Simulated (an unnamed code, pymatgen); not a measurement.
## What cell gives these lines?

Radiation: Mo Kα (mean) X-rays, λ = 0.71073 Å. One phase. It contains Ru, K and Cl. Its calculated density is 3.50 g/cm³.

Calculated pattern (pymatgen): kinematic powder X-ray diffraction, neutral independent atoms without anomalous dispersion, Lorentz-polarisation factor of an unpolarised beam without monochromator, isotropic B of 0.46 Å² (Ru), 0.5 Å² (K) and 0.57 Å² (Cl). Listed are all lines between 0° and 45°.

```tsv
2θ (°)	I
8.333	92.1
11.795	93.8
14.458	6.7
16.710	100.0
18.699	45.4
20.502	42.7
23.717	67.0
25.178	23.4
26.564	19.3
27.887	1.2
29.153	22.2
30.372	10.2
31.548	21.3
33.789	9.8
34.862	12.6
35.906	9.8
36.925	0.4
37.921	25.5
38.894	8.5
39.848	4.4
41.700	17.7
42.602	3.8
43.488	9.3
44.360	0.3
```

Find the lattice, the cell and the symmetry.

Take 1/d² = (2 sin θ/λ)² for each line. The values are whole multiples N of one number, 0.041798 Å⁻², so the metric is cubic with N = h² + k² + l².

```
2θ (°)  1/d² (Å⁻²)   N       hkl  a = d√N (Å)
 8.333     0.04180   1       100       4.8911
11.795     0.08360   2       110       4.8912
14.458     0.12539   3       111       4.8914
16.710     0.16719   4       200       4.8913
18.699     0.20899   5       210       4.8913
20.502     0.25078   6       211       4.8913
23.717     0.33439   8       220       4.8912
25.178     0.37617   9  221, 300       4.8913
26.564     0.41796  10       310       4.8914
27.887     0.45979  11       311       4.8912
29.153     0.50156  12       222       4.8914
30.372     0.54337  13       320       4.8913
31.548     0.58518  14       321       4.8912
33.789     0.66876  16       400       4.8913
34.862     0.71057  17  410, 322       4.8912
35.906     0.75235  18  411, 330       4.8913
36.925     0.79415  19       331       4.8913
37.921     0.83598  20       420       4.8912
38.894     0.87775  21       421       4.8913
39.848     0.91956  22       332       4.8913
41.700     1.00314  24       422       4.8913
42.602     1.04497  25  430, 500       4.8912
43.488     1.08676  26  431, 510       4.8912
44.360     1.12856  27  511, 333       4.8912
```

Cell: a = 4.8913 Å; volume 117.0 Å³.

In the true structure no condition holds for general hkl: the lattice is primitive. The space group sets no further condition on zones or rows. Absences alone leave P23, Pm-3, P432, P-43m and Pm-3m; intensities must choose among them.

The cell's mass is ρV/1.6605 = 247 u, which 1 × KRuCl3 (246.53 u each) matches.

Structure used (KRuCl3, Pm-3m (no. 221)):

```
site  atom    x    y    z
  1a    Ru    0    0    0
  1b     K  1/2  1/2  1/2
  3d    Cl  1/2    0    0
```

The structure is made up (other elements in a known structure type) and was relaxed with DFT (PBE) in that symmetry; it need not be stable.

Wall times of the underlying runs (KRuCl3), all on 4 threads of Intel Xeon Platinum 8259CL at 2.50GHz (Skylake/Cascade Lake), shared host:

| program | run | level | atoms | k-mesh | cutoff | wall time |
| --- | --- | --- | --- | --- | --- | --- |
| pymatgen | X-ray powder pattern | – | – | – | – | 1.6 s |
| unnamed code | cell relaxation | PBE | 5 | 5×5×5 | 420 eV | 8.5 s |

[Logs are printed without paths, hosts, clocks, repeated set-up lines and the standing remarks that a program may print on its own settings, such as how far it seeks lower states.]

[A formula made up here can match a known compound.]
